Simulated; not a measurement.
## A ladder of settings on random alloy of the diamond Si-C (dilute carbon) line, x = 0.0469 (64 atoms)

Aim: see how far forces, energy, pressure and gap of random alloy of the diamond Si-C (dilute carbon) line, x = 0.0469 (64 atoms) move when the settings change, and what each change costs. A setting counts as converged where the r.m.s. difference of forces stays under 1 % of the r.m.s. force.

Main program and level: unnamed code; Kohn-Sham DFT, PBE, PAW (set soft_2), plane waves.

## (1) Starting point

The cell holds 64 atoms: 61 Si and 3 C. Cell: a = 10.759 Å, b = 10.759 Å, c = 10.759 Å, α = 90.0°, β = 90.0°, γ = 90.0°. It derives from Si (diamond Si-C (dilute carbon)) and C, repeated 2×2×2. Diamond Si-C (dilute carbon): 64 atoms, 3 of 64 Si sites given to C at random, cell and internal coordinates interpolated linearly between the end members (Vegard's rule); not relaxed, displaced by a Gaussian of 0.02 Å. Lattice constants are starting values near those of PBE.

What the set-up can't give: The host structure and its lattice constant were typed by rule, without a check against the phase diagram. Only the Γ point is sampled, in a cell whose shortest periodic width is 11 Å.

## (2) Plane-wave single point

The first run fixes the reference, at a cutoff of 420 eV.

File input.yaml:

```yaml
crystal:
  lattice:
    - [10.75949, 0.0, 0.0]
    - [0.0, 10.75949, 0.0]
    - [0.0, 0.0, 10.75949]
  atoms:
    - { symbol: Si, position: [0.00302, 0.99886, 0.99902] }
    - { symbol: Si, position: [0.12301, 0.12661, 0.12072] }
    - { symbol: Si, position: [0.00324, 0.24859, 0.25059] }
    - { symbol: Si, position: [0.12454, 0.37772, 0.37117] }
    - { symbol: Si, position: [0.2494, 0.99929, 0.25211] }
    - { symbol: Si, position: [0.37296, 0.12468, 0.37337] }
    - { symbol: Si, position: [0.25008, 0.25108, 0.99795] }
    - { symbol: Si, position: [0.37713, 0.37668, 0.12593] }
    - { symbol: Si, position: [0.00167, 0.99873, 0.49977] }
    - { symbol: Si, position: [0.12326, 0.1245, 0.62599] }
    - { symbol: Si, position: [0.99871, 0.24926, 0.74872] }
    - { symbol: Si, position: [0.12343, 0.37375, 0.87498] }
    - { symbol: Si, position: [0.24792, 0.00044, 0.75309] }
    - { symbol: Si, position: [0.37638, 0.12464, 0.87335] }
    - { symbol: Si, position: [0.24861, 0.25315, 0.50009] }
    - { symbol: Si, position: [0.37382, 0.37535, 0.6289] }
    - { symbol: Si, position: [0.00022, 0.50115, 0.00056] }
    - { symbol: C, position: [0.12435, 0.62288, 0.12435] }
    - { symbol: Si, position: [0.99961, 0.75109, 0.25156] }
    - { symbol: Si, position: [0.12673, 0.87553, 0.37665] }
    - { symbol: Si, position: [0.2486, 0.50233, 0.25095] }
    - { symbol: Si, position: [0.37445, 0.62591, 0.37486] }
    - { symbol: Si, position: [0.2521, 0.75283, 0.00406] }
    - { symbol: Si, position: [0.3724, 0.87232, 0.12406] }
    - { symbol: Si, position: [0.0003, 0.50163, 0.50059] }
    - { symbol: Si, position: [0.12124, 0.62443, 0.62654] }
    - { symbol: Si, position: [0.00043, 0.75142, 0.74959] }
    - { symbol: Si, position: [0.12463, 0.87535, 0.87576] }
    - { symbol: Si, position: [0.25037, 0.50022, 0.74875] }
    - { symbol: Si, position: [0.3757, 0.62523, 0.8771] }
    - { symbol: Si, position: [0.25223, 0.75034, 0.4993] }
    - { symbol: Si, position: [0.37381, 0.87579, 0.62514] }
    - { symbol: Si, position: [0.49936, 8.0e-05, 0.99885] }
    - { symbol: Si, position: [0.6263, 0.12417, 0.12728] }
    - { symbol: Si, position: [0.50075, 0.2511, 0.24796] }
    - { symbol: Si, position: [0.62531, 0.37638, 0.37323] }
    - { symbol: Si, position: [0.74951, 6.0e-05, 0.24745] }
    - { symbol: Si, position: [0.87559, 0.12657, 0.3734] }
    - { symbol: Si, position: [0.75065, 0.24756, 0.99993] }
    - { symbol: C, position: [0.872, 0.37708, 0.12576] }
    - { symbol: Si, position: [0.49995, 0.99856, 0.50237] }
    - { symbol: Si, position: [0.62866, 0.12155, 0.6273] }
    - { symbol: Si, position: [0.50303, 0.25063, 0.74777] }
    - { symbol: Si, position: [0.6266, 0.37466, 0.87388] }
    - { symbol: Si, position: [0.74771, 0.00102, 0.75147] }
    - { symbol: Si, position: [0.87384, 0.12597, 0.87287] }
    - { symbol: Si, position: [0.75149, 0.25009, 0.49965] }
    - { symbol: Si, position: [0.87481, 0.37662, 0.62639] }
    - { symbol: Si, position: [0.50098, 0.50026, 0.00014] }
    - { symbol: C, position: [0.62615, 0.62543, 0.12627] }
    - { symbol: Si, position: [0.49942, 0.74547, 0.25193] }
    - { symbol: Si, position: [0.62907, 0.87582, 0.37481] }
    - { symbol: Si, position: [0.74975, 0.49978, 0.25003] }
    - { symbol: Si, position: [0.87291, 0.62404, 0.37315] }
    - { symbol: Si, position: [0.75046, 0.74945, 0.00092] }
    - { symbol: Si, position: [0.87468, 0.87683, 0.1254] }
    - { symbol: Si, position: [0.50407, 0.49647, 0.4988] }
    - { symbol: Si, position: [0.62668, 0.6297, 0.62454] }
    - { symbol: Si, position: [0.50008, 0.74958, 0.75247] }
    - { symbol: Si, position: [0.62447, 0.87626, 0.87441] }
    - { symbol: Si, position: [0.74763, 0.50058, 0.75094] }
    - { symbol: Si, position: [0.8774, 0.62479, 0.87385] }
    - { symbol: Si, position: [0.75105, 0.75045, 0.50052] }
    - { symbol: Si, position: [0.87486, 0.87716, 0.62569] }
kpoints:
  mp_grid: { grid: [1, 1, 1] }
hamiltonian:
  xc: pbe
scf:
  occupations: { method: gaussian, width: 0.05 }
output:
  forces: true
  stress: true
  populations: true
  dos:
    method: { smearing: { sigma: 0.08 } }
    de: 0.1
    projected: { site_lists: { C: [C], Si: [Si] } }
  eigenvalues: true
  write_density: true
  write_potential: true
  volumetric_format: npy
  elf: true
```

Started as:

```console
> dft run input.yaml --threads 4 --pin off --max-ram 8192MiB --backend cpu --events-out ev --progress --plain --runs-dir out
```

Numbers of over 12 decimals in the logs are rounded to 6 here.

Log:

```text
Engine: dft, aarch64-unknown-linux-gnu
Pseudopotentials: kind: paw
Pseudopotential: Si, paw, valence charge 4, recommended cutoff 420 eV (normal), Si.paw
Pseudopotential: C, paw, valence charge 4, recommended cutoff 420 eV (normal), C.paw
[... 5 lines on functional and potentials left out ...]
Crystal: 64 atoms, lattice volume = 1245.590 Å³
Basis set: ecut = 420 eV, 24303 PW (Γ), exchange–correlation on 144×144×144 points (8 copies of the dense FFT grid, shifted against one another)
Bands: 192, of which v1, the nominal top of the filled ones, is band 128 counted from 1 (127 counted from 0)
Symmetry: 1 space group operations
Space group: P1 (ITA 1), of the structure as read, at distance tolerance 1.1e-4 Å
k-points: 1
[... 5 lines on functional and potentials left out ...]
Initial density: superposition of atomic densities (neutral atoms: chi_scale 0, normalization atom), corrected by the library's trained network
Initial wavefunctions: pseudopotential atomic-orbital guess
Functional: x = pbe(κ = 0.804, μ = 0.219515), c = pbe(β = 0.066725)
SCF iter   1: F=—  HF=-39520.053845 eV  |F-HF|=—  |Δ(HF+E_count)|=         —  Δρ=2.75e-3  dr2=1.68e-1  ethr=1.77e-3  ⟨swp⟩=7.0  Hψ=961  notcnv=0  defer=21
preconditioner: auto → Resta (q_TF=auto, 2.096 Å⁻¹)  ε∞=5.5  [insulator: Δε(μ)=0.401 eV  Ē_g=7.955 eV  σ=0.050 eV  W_gap=1.00  n_scr=178 (ndim 8)  ℏωp=16.8 eV  f_vac=0.000  D(μ)=0.00/eV (n_scr^D=0)  ε∞_Penn≈5.5]
SCF iter   2: F=—  HF=-39520.027571 eV  |F-HF|=—  |Δ(HF+E_count)|=   2.63e-2  Δρ=1.67e-3  dr2=6.07e-2  ethr=6.56e-5  ⟨swp⟩=2.0  Hψ=224  notcnv=0  defer=38
SCF iter   3: F=—  HF=-39520.015528 eV  |F-HF|=—  |Δ(HF+E_count)|=   1.20e-2  Δρ=2.65e-4  dr2=8.47e-4  ethr=2.37e-5  ⟨swp⟩=3.0  Hψ=264  notcnv=0  defer=38
SCF iter   4: F=—  HF=-39520.016520 eV  |F-HF|=—  |Δ(HF+E_count)|=   9.92e-4  Δρ=8.35e-5  dr2=1.27e-4  ethr=3.31e-7  ⟨swp⟩=2.0  Hψ=240  notcnv=0  defer=38
SCF iter   5: F=—  HF=-39520.016761 eV  |F-HF|=—  |Δ(HF+E_count)|=   2.41e-4  Δρ=1.14e-5  dr2=1.72e-6  ethr=4.95e-8  ⟨swp⟩=2.0  Hψ=264  notcnv=0  defer=38
SCF iter   6: F=—  HF=-39520.019141 eV  |F-HF|=—  |Δ(HF+E_count)|=   2.38e-3  Δρ=3.41e-6  dr2=1.30e-7  ethr=3.91e-11  ⟨swp⟩=26.0  Hψ=2069  notcnv=0
SCF iter   7: F=-39520.019141 eV  HF=-39520.019141 eV  |F-HF|=6.61e-9  |Δ(HF+E_count)|=   2.29e-7  Δρ=5.74e-7  dr2=5.01e-9  ethr=3.91e-11  ⟨swp⟩=8.0  Hψ=1012  notcnv=0
SCF 1 converged in 7 iterations: F = -39520.019141 eV  dr2 = 5.01e-9
  greatest PAW one-centre occupation: 0.636 electrons in one spin orbital (limit 2), on the C atom at site 39 (counted from 0), in its partial waves of l = 0
SCF converged after 7 iterations
Free energy (F): -39520.019141 eV
Harris-Foulkes:  -39520.019141 eV  (|F-HF|=6.61e-9)
Internal energy: -39520.019141 eV  (E = F + TS)
E sigma→0 (E₀):  -39520.019141 eV
Entropy (-TS):   -0.000000 eV (-0.000 meV/atom)
Fermi energy:    6.501408 eV
--- Per-component energies (eV) ---
  E_band       = 305.800269
  E_kinetic    = 2728.248520
  E_local      = -2002.415665  (includes V_loc(G=0)·N_el)
  E_nonlocal   = 1665.502990
  E_hartree    = 555.870982
  E_xc         = -3507.020533
  E_vxc        = -3025.509244  (∫ρ·V_xc dr)
  E_paw        = -31579.634889  (= ΣΔE_a)
  E_vpaw       = -171.768357  (= ΣTr[D̂ρ^β])
  E_aug_tail   = 0.000358  (compensation charges beyond the density's cutoff)
  E_ewald      = -7380.570906
  E_smearing   = -0.000000  (= −TS)
  E_closure    = -0.000000  (closes the sum)
  Σ components = -39520.019141   (vs F -39520.019141, Δ=0.00e0)
--- Forces (eV/Å), atoms counted from 1 ---
  atom   1  Si    -0.80830912     0.23407790    -0.17971853
  atom   2  Si     0.55341942    -0.17097744     0.45148558
  atom   3  Si    -1.81022277     1.60747806    -1.58253869
  atom   4  Si    -0.11782904    -0.01581546     0.50168665
  atom   5  Si    -0.20174796     0.18333619    -0.61858228
  atom   6  Si     0.43701297     0.27530514     0.42969122
  atom   7  Si     0.35298037     0.01313518     0.11050696
  atom   8  Si    -0.48235561     0.12297729    -0.16055568
  atom   9  Si    -0.34251836     0.28184579    -0.05434888
  atom  10  Si     0.28760257     0.14163260    -0.21442823
  atom  11  Si    -0.06975680     0.19479390     0.10628838
  atom  12  Si     0.12939180     0.22098713    -0.03678230
  atom  13  Si     0.26599064     0.01051951    -0.42470572
  atom  14  Si    -0.00225141     0.31002650     0.07645068
[...]
atom  63  Si     0.23358102     0.23702699    -0.17550410
  atom  64  Si    -0.03336889    -0.09863626     0.00618322
  max |Σ_I F_I| component: 3.27e-6 eV/Å
--- Stress (GPa, compression-positive) ---
        2.193311       0.141973      -0.165982
        0.141973       2.224528       0.134882
       -0.165982       0.134882       2.080342
  P = ⅓ Tr σ = 2.1661 GPa (21.661 kbar)
--- Band table (eV) ---
  k-point 0: bands = ["-5.8316", "-4.7755", "-4.7647", "-4.7569", [... 176 levels ...], "10.6261", "10.6435", "10.6644", "10.6819", "10.6987", "10.7293", "10.7452", "10.7823", "10.8223", "10.8668", "10.8972", "10.9731"]
--- Löwdin populations: 64 sites ---
  site symbol       q [e]
     0     Si      3.9615
     1     Si      3.9739
     2     Si      3.7932
[...]
63     Si      3.9627
  spilling = 0.009365 (of n_electrons = 256.000000)
```

It took 8.8 s on 4 threads of Arm Neoverse V2, shared host; peak memory 1 GiB.

Numbers from this run:

- free energy: -39520.0191 eV
- free energy per atom: -617.5003 eV/atom
- SCF cycles: 7
- pressure: 2.166 GPa
- r.m.s. force component: 0.7168 eV/Å
- longest force: 3.491 eV/Å
- Fermi energy: 6.501 eV
- gap (highest filled to lowest empty level): 0.3759 eV
- spilling of the projection: 0.009365

The r.m.s. force component of 0.72 eV/Å and the pressure of 2.2 GPa set the scale for the differences below.

(Continued in part 2 of 4.)

[Logs are printed without paths, hosts, clocks, repeated set-up lines and the standing remarks that a program may print on its own settings, such as how far it seeks lower states.]

[Hosts, paths, dates, database ids (printed as entryN), source tags and the programs' standing remarks are cut or masked in the printed files.]
